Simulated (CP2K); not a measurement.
**Inner-shell spectrum of isocyanobenzene**

Wanted: line positions and strengths at the C K edge of isocyanobenzene.

Calculated with CP2K 2026.2; linear-response TDDFT with core-valence separation, all-electron GAPW.

### 1. The structure

Bond lengths: C1–N2 1.172 Å, N2–C3 1.388 Å, C3–C4 1.394 Å, C4–C5 1.394 Å, C5–C6 1.397 Å, C6–C7 1.397 Å, C3–C8 1.394 Å, C7–C8 1.394 Å, C4–H9 1.086 Å, C5–H10 1.087 Å, C6–H11 1.088 Å, C7–H12 1.087 Å, C8–H13 1.086 Å. Angles: C1–N2–C3 180.0°, N2–C3–C4 119.2°, N2–C3–C8 119.2°, C4–C3–C8 121.5°, C3–C4–C5 119.1°, C3–C4–H9 120.6°, C5–C4–H9 120.3°, C4–C5–C6 120.0°, C4–C5–H10 120.1°, C6–C5–H10 120.0°, C5–C6–C7 120.3°, C5–C6–H11 119.8°, C7–C6–H11 119.8°, C6–C7–C8 120.0°.

### 2. Geometry

The start structure is a rough guess, built from the bonding pattern.

run.inp reads:

```
&GLOBAL
  PROJECT mol
  RUN_TYPE GEO_OPT
  PRINT_LEVEL LOW
  PREFERRED_DIAG_LIBRARY SCALAPACK
&END GLOBAL
&MOTION
  &GEO_OPT
    OPTIMIZER BFGS
    MAX_ITER 60
    MAX_FORCE 6.0E-4
    MAX_DR 6.0E-3
    RMS_DR 3.0E-3
  &END GEO_OPT
&END MOTION
&FORCE_EVAL
  &DFT
    BASIS_SET_FILE_NAME BASIS_MOLOPT_UZH
    POTENTIAL_FILE_NAME POTENTIAL_UZH
    CHARGE 0
    &MGRID
      CUTOFF 320
      REL_CUTOFF 40
    &END MGRID
    &SCF
      EPS_SCF 1.0E-6
      MAX_SCF 60
    &END SCF
    &XC
      &XC_FUNCTIONAL PBE
      &END XC_FUNCTIONAL
    &END XC
  &END DFT
  &SUBSYS
    &CELL
      ABC 14 14 14
      PERIODIC XYZ
    &END CELL
    &TOPOLOGY
      &CENTER_COORDINATES
      &END CENTER_COORDINATES
    &END TOPOLOGY
    &COORD
      C     3.553400    0.641000   -0.160600
      N     2.401100    0.433100   -0.108500
      C     1.036400    0.186900   -0.046800
      C     0.153600    1.262700    0.029600
      C    -1.216600    1.011600    0.091400
      C    -1.686900   -0.304300    0.076200
      C    -0.790500   -1.373600   -0.000700
      C     0.581100   -1.130200   -0.062800
      H     0.525300    2.283500    0.041000
      H    -1.919800    1.838900    0.151400
      H    -2.756400   -0.497200    0.124500
      H    -1.163500   -2.395000   -0.012100
      H     1.282800   -1.957300   -0.122700
    &END COORD
    &KIND C
      BASIS_SET TZV2P-MOLOPT-PBE-GTH-q4
      POTENTIAL GTH-PBE-q4
    &END KIND
    &KIND N
      BASIS_SET TZV2P-MOLOPT-PBE-GTH-q5
      POTENTIAL GTH-PBE-q5
    &END KIND
    &KIND H
      BASIS_SET TZV2P-MOLOPT-PBE-GTH-q1
      POTENTIAL GTH-PBE-q1
    &END KIND
  &END SUBSYS
&END FORCE_EVAL
```

Command:

```
> OMP_NUM_THREADS=2 cp2k.psmp -i run.inp -o run.out
```

Numbers of over 12 decimals in the logs are rounded to 6 here.

The program printed:

```text
 [... set-up and first SCF ...]
    17 DIIS/Diag.  0.13E-05    1.9     0.00000080       -52.6641462838  1.56E-13
  *** SCF run converged in    17 steps ***
  Electronic density on regular grids:        -38.0000000000        0.0000000000
  Core density on regular grids:               37.9999999972       -0.0000000028
  Total charge density on r-space grids:       -0.0000000028
  Total charge density g-space grids:          -0.0000000028
  Overlap energy of the core charge distribution:               7.92135e-06
[...]
Total charge density on r-space grids:       -0.0000000028
  Total charge density g-space grids:          -0.0000000028
  Overlap energy of the core charge distribution:               6.4218e-06
  Self energy of the core charge distribution:               -125.201044
  Core Hamiltonian energy:                                     38.661398
  Hartree energy:                                              50.221163
  Exchange-correlation energy:                                -16.346380
  Total energy:                                               -52.664857
 ENERGY| Total FORCE_EVAL ( QS ) energy [hartree]            -52.664857
```

Run time: 5.5 min. Hardware: 2 threads of Intel Xeon 6975P-C (Granite Rapids), shared host; peak memory 1.6 GiB; 9.1 min of CPU time.

The optimisation converged. Bond lengths (Å): C1–N2 1.186, N2–C3 1.388, C3–C4 1.403, C3–C8 1.403, C4–C5 1.395, C5–C6 1.399, C6–C7 1.399, C7–C8 1.395, C–H 1.089.

### 3. C K edge, PBEh(45%), aug-cc-pVDZ

One atom of each bonding pattern is excited: C1 (bonded to N), C3 (bonded to 2 C and N), C4 (bonded to 2 C and H), counted 2 times, C5 (bonded to 2 C and H), counted 2 times and C6 (bonded to 2 C and H).

run.inp reads:

```
&GLOBAL
  PROJECT mol
  RUN_TYPE ENERGY
  PRINT_LEVEL LOW
  PREFERRED_DIAG_LIBRARY SCALAPACK
&END GLOBAL
&FORCE_EVAL
  &DFT
    BASIS_SET_FILE_NAME EMSL_BASIS_SETS
    POTENTIAL_FILE_NAME POTENTIAL
    AUTO_BASIS RI_XAS MEDIUM
    CHARGE 0
    &MGRID
      CUTOFF 300
      REL_CUTOFF 50
      NGRIDS 5
    &END MGRID
    &QS
      METHOD GAPW
    &END QS
    &POISSON
      PERIODIC NONE
      PSOLVER WAVELET
    &END POISSON
    &SCF
      SCF_GUESS ATOMIC
      EPS_SCF 1.0E-07
      MAX_SCF 60
    &END SCF
    &XC
      &XC_FUNCTIONAL
        &HYB_GGA_XC_PBEH
          _BETA 0.45
        &END HYB_GGA_XC_PBEH
      &END XC_FUNCTIONAL
      &HF
        FRACTION 0.45
        &MEMORY
          MAX_MEMORY 4800
        &END MEMORY
      &END HF
    &END XC
    &XAS_TDP
      &DONOR_STATES
        DEFINE_EXCITED BY_INDEX
        ATOM_LIST 1 3 4 5 6
        STATE_TYPES 1s 1s 1s 1s 1s
        N_SEARCH 8
        LOCALIZE
      &END DONOR_STATES
      TAMM_DANCOFF T
      N_EXCITED 30
      GRID C 150 200
      &KERNEL
        RI_REGION 3
        &XC_FUNCTIONAL
          &HYB_GGA_XC_PBEH
            _BETA 0.45
          &END HYB_GGA_XC_PBEH
        &END XC_FUNCTIONAL
        &EXACT_EXCHANGE
          FRACTION 0.45
        &END EXACT_EXCHANGE
      &END KERNEL
    &END XAS_TDP
    &LOCALIZE
    &END LOCALIZE
  &END DFT
  &SUBSYS
    &CELL
      ABC 15 15 15
      PERIODIC NONE
    &END CELL
    &TOPOLOGY
      &CENTER_COORDINATES
      &END CENTER_COORDINATES
    &END TOPOLOGY
    &COORD
      C     3.570213    0.668497   -0.139763
      N     2.404943    0.454361   -0.096148
      C     1.042267    0.197555   -0.041777
      C     0.136572    1.266596    0.032124
      C    -1.231588    0.998797    0.087071
      C    -1.696047   -0.320340    0.069633
      C    -0.785712   -1.379390   -0.005992
      C     0.585267   -1.128876   -0.062005
      H     0.513858    2.287709    0.044482
      H    -1.938013    1.826509    0.142623
      H    -2.765659   -0.521942    0.114128
      H    -1.143519   -2.408301   -0.022909
      H     1.307419   -1.941174   -0.121469
    &END COORD
    &KIND C
      BASIS_SET aug-cc-pVDZ
      POTENTIAL ALL
    &END KIND
    &KIND N
      BASIS_SET aug-cc-pVDZ
      POTENTIAL ALL
    &END KIND
    &KIND H
      BASIS_SET aug-cc-pVDZ
      POTENTIAL ALL
    &END KIND
  &END SUBSYS
&END FORCE_EVAL
```

The program printed:

```text
[banner, memory and clock lines left out]
 [... set-up lines ...]
 [... banner ...]
 TOTAL NUMBERS AND MAXIMUM NUMBERS
  Total number of            - Atomic kinds:                                   3
                             - Atoms:                                         13
                             - Shell sets:                                    89
                             - Shells:                                        97
                             - Primitive Cartesian functions:                171
                             - Cartesian basis functions:                    245
                             - Spherical basis functions:                    229
  Maximum angular momentum of the orbital basis functions:                     2
 SCF PARAMETERS         Density guess:                                    ATOMIC
                        max_scf:                                              60
                        max_scf_history:                                       0
                        max_diis:                                              4
                        eps_scf:                                        1.00E-07
                        eps_scf_history:                                0.00E+00
                        eps_diis:                                       1.00E-01
                        eps_eigval:                                     1.00E-05
                        level_shift [a.u.]:                             0.000000
                        Mixing method:                           DIRECT_P_MIXING
                        No outer SCF
 Extrapolation method: initial_guess
 Number of electrons:                                                         54
 Number of occupied orbitals:                                                 27
 Number of molecular orbitals:                                                27
 Number of orbital functions:                                                229
 Number of independent orbital functions:                                    229
 SCF WAVEFUNCTION OPTIMIZATION
  Step     Update method      Time    Convergence         Total energy    Change
     1 P_Mix/Diag. 0.40E+00   25.5     7.67462661      -326.5572059191 -3.27E+02
     2 P_Mix/Diag. 0.40E+00    5.9     4.18181999      -325.3015993334  1.26E+00
     3 P_Mix/Diag. 0.40E+00    5.5     2.40237458      -324.7262914506  5.75E-01
     4 P_Mix/Diag. 0.40E+00    5.0     1.38723920      -324.4484414538  2.78E-01
     5 P_Mix/Diag. 0.40E+00    5.1     0.80744872      -324.3067568835  1.42E-01
     6 P_Mix/Diag. 0.40E+00    5.3     0.46938354      -324.2310307194  7.57E-02
     7 P_Mix/Diag. 0.40E+00    5.6     0.27158816      -324.1890477849  4.20E-02
     8 P_Mix/Diag. 0.40E+00    5.5     0.15584305      -324.1651474983  2.39E-02
     9 P_Mix/Diag. 0.40E+00    5.8     0.08840266      -324.1512915682  1.39E-02
    10 DIIS/Diag.  0.93E-03    5.4     0.04077954      -324.1431610768  8.13E-03
    11 DIIS/Diag.  0.34E-04    6.1     0.00019508      -324.1312497874  1.19E-02
    12 DIIS/Diag.  0.13E-04    5.2     0.00020660      -324.1312497938 -6.35E-09
    13 DIIS/Diag.  0.15E-04    4.9     0.00007384      -324.1312497942 -4.24E-10
    14 DIIS/Diag.  0.83E-05    5.5     0.00000912      -324.1312497944 -1.81E-10
    15 DIIS/Diag.  0.56E-05    5.3     0.00000450      -324.1312497944 -2.64E-11
    16 DIIS/Diag.  0.11E-05    5.3     0.00000203      -324.1312497944 -1.23E-11
    17 DIIS/Diag.  0.32E-06    5.7     0.00000035      -324.1312497944 -5.68E-13
    18 DIIS/Diag.  0.14E-06    5.2     0.00000012      -324.1312497944 -5.68E-14
    19 DIIS/Diag.  0.59E-07    4.9     0.00000006      -324.1312497944 -5.68E-14
  *** SCF run converged in    19 steps ***
  Electronic density on regular grids:        -39.1071299940       14.8928700060
  Core density on regular grids:               54.0000000000       -0.0000000000
  Hard and soft densities (Lebedev):         -294.4283281632     -279.5354577048
  Total Rho_soft + Rho1_hard - Rho1_soft      -54.0000004525
  Total charge density (r-space):              -0.0000004525
  Total Rho_soft + Rho0_soft (g-space):        -0.0000005283
  Overlap energy of the core charge distribution:               2.57775e-05
  Self energy of the core charge distribution:               -258.641173
  Core Hamiltonian energy:                                    -56.703917
  Hartree energy:                                             102.964884
  Exchange-correlation energy:                                -10.072673
  Hartree-Fock Exchange energy:                               -20.053458
  GAPW| Exc from hard and soft atomic rho1:                   -16.144296
  GAPW| local Eh = 1 center integrals:                        -65.480643
  Total energy:                                              -324.131250
  !===========================================================================!
  !                              XAS TDP                                      !
  !    Starting TDDFPT driven X-rays absorption spectroscopy calculations     !
  !===========================================================================!
  # Create and initialize the XAS_TDP environment
 LOCALIZE| The spread relative to a set of orbitals is computed
 LOCALIZE| Orbitals to be localized: Those with index between          1 and        8
[...]
[... set-up lines ...]
  XAS_TDP| Exact Exchange Kernel: Yes
  EXACT_EXCHANGE| Scale: 0.450
  EXACT_EXCHANGE| Potential : Coulomb
  EXACT_EXCHANGE| EPS_SCREENING: 1.0E-08
  XAS_TDP| Overlap matrix occupation:  1.00
  # Localizing core orbitals for better identification
    Spread Functional     sum_in -w_i ln(|z_in|^2)    sum_in w_i(1-|z_in|^2)
                          sum_in w_i(1-|z_in|^2)/n
    Initial Spread (Berry) :                12.8534682570       11.7213283996
                                             1.4651660500
    Localization by iterative Jacobi rotation
    Localization  for spin   1 converged in      3 iterations
    Spread Functional     sum_in -w_i ln(|z_in|^2)    sum_in w_i(1-|z_in|^2)
                          sum_in w_i(1-|z_in|^2)/n
    Total Spread (Berry) :                   0.7599400210        0.7593437698
                                             0.0949179712
  # Diagonalize localized MOs wrt the KS matrix in the subspace of each excited
    atom for better donor state identification.
  # Assign the relevant subset of the    8  lowest energy MOs to excited atoms
                    Associated    Associated        Distance to   MO spread (Ang^2)
  Spin  MO index    atom index     atom kind    MO center (Ang)   -w_i ln(|z_ij|^2)
     1         2             3             C          1.216E-04           2.757E-02
     1         3             1             C          4.217E-04           2.752E-02
     1         4             4             C          2.103E-05           2.757E-02
     1         6             5             C          7.544E-06           2.757E-02
     1         8             6             C          4.154E-06           2.757E-02
  # Integrating the xc kernel on the atomic grids ...
      Excited atom, natoms in RI_REGION:
                 1                    3
                 3                   10
                 4                    9
                 5                    9
                 6                    9
  # Computing the RI 3-center Coulomb integrals ...
  # Computing the RI 3-center Exchange integrals for batch    1(/   3) of 2 atoms of kind: C
  # Start of calculations for donor state of type 1s for atom   4 of kind C
    The following localized MO(s) have been associated with the donor state(s)
    based on the overlap with the components of a minimal STO basis:
                                             Spin   MO index     overlap(sum)
                                                1          4          0.97788
    The next best overlap for spin 1 is 0.00000 for MO with index    1
    Mulliken population analysis retricted to the associated MO(s) yields:
                                                  Spin  MO index     charge
                                                     1         4      0.976
    Calculations done:
    First singlet XAS excitation energy (eV):                281.328637
  # Start of calculations for donor state of type 1s for atom   5 of kind C
    The following localized MO(s) have been associated with the donor state(s)
    based on the overlap with the components of a minimal STO basis:
                                             Spin   MO index     overlap(sum)
                                                1          6          0.97857
    The next best overlap for spin 1 is 0.00000 for MO with index    1
    Mulliken population analysis retricted to the associated MO(s) yields:
                                                  Spin  MO index     charge
                                                     1         6      0.977
    Calculations done:
    First singlet XAS excitation energy (eV):                281.421967
  # Computing the RI 3-center Exchange integrals for batch    2(/   3) of 1 atoms of kind: C
  # Start of calculations for donor state of type 1s for atom   6 of kind C
    The following localized MO(s) have been associated with the donor state(s)
    based on the overlap with the components of a minimal STO basis:
                                             Spin   MO index     overlap(sum)
                                                1          8          0.97753
    The next best overlap for spin 1 is 0.00000 for MO with index    1
    Mulliken population analysis retricted to the associated MO(s) yields:
                                                  Spin  MO index     charge
                                                     1         8      0.976
    Calculations done:
    First singlet XAS excitation energy (eV):                281.251668
  # Computing the RI 3-center Exchange integrals for batch    3(/   3) of 2 atoms of kind: C
  # Start of calculations for donor state of type 1s for atom   1 of kind C
    The following localized MO(s) have been associated with the donor state(s)
    based on the overlap with the components of a minimal STO basis:
                                             Spin   MO index     overlap(sum)
                                                1          3          1.00275
    The next best overlap for spin 1 is 0.00000 for MO with index    1
    Mulliken population analysis retricted to the associated MO(s) yields:
                                                  Spin  MO index     charge
                                                     1         3      1.004
    Calculations done:
    First singlet XAS excitation energy (eV):                281.372784
  # Start of calculations for donor state of type 1s for atom   3 of kind C
    The following localized MO(s) have been associated with the donor state(s)
    based on the overlap with the components of a minimal STO basis:
                                             Spin   MO index     overlap(sum)
                                                1          2          0.98549
    The next best overlap for spin 1 is 0.00000 for MO with index    1
    Mulliken population analysis retricted to the associated MO(s) yields:
                                                  Spin  MO index     charge
                                                     1         2      0.985
    Calculations done:
    First singlet XAS excitation energy (eV):                282.767162
  !===========================================================================!
  !     End of TDDFPT driven X-rays absorption spectroscopy calculations      !
  !===========================================================================!
 ENERGY| Total FORCE_EVAL ( QS ) energy [hartree]           -324.131250
```

It took 2.5 min on 2 threads; peak memory 3.1 GiB.

[end of part 1 of 3]

[Banner, clock and machine lines of the logs are left out without a mark of their own.]

[Logs are printed without paths, hosts, clocks, repeated set-up lines and the standing remarks that a program may print on its own settings, such as how far it seeks lower states.]

[Hosts, paths, dates, database ids (printed as entryN), source tags and the programs' standing remarks are cut or masked in the printed files.]
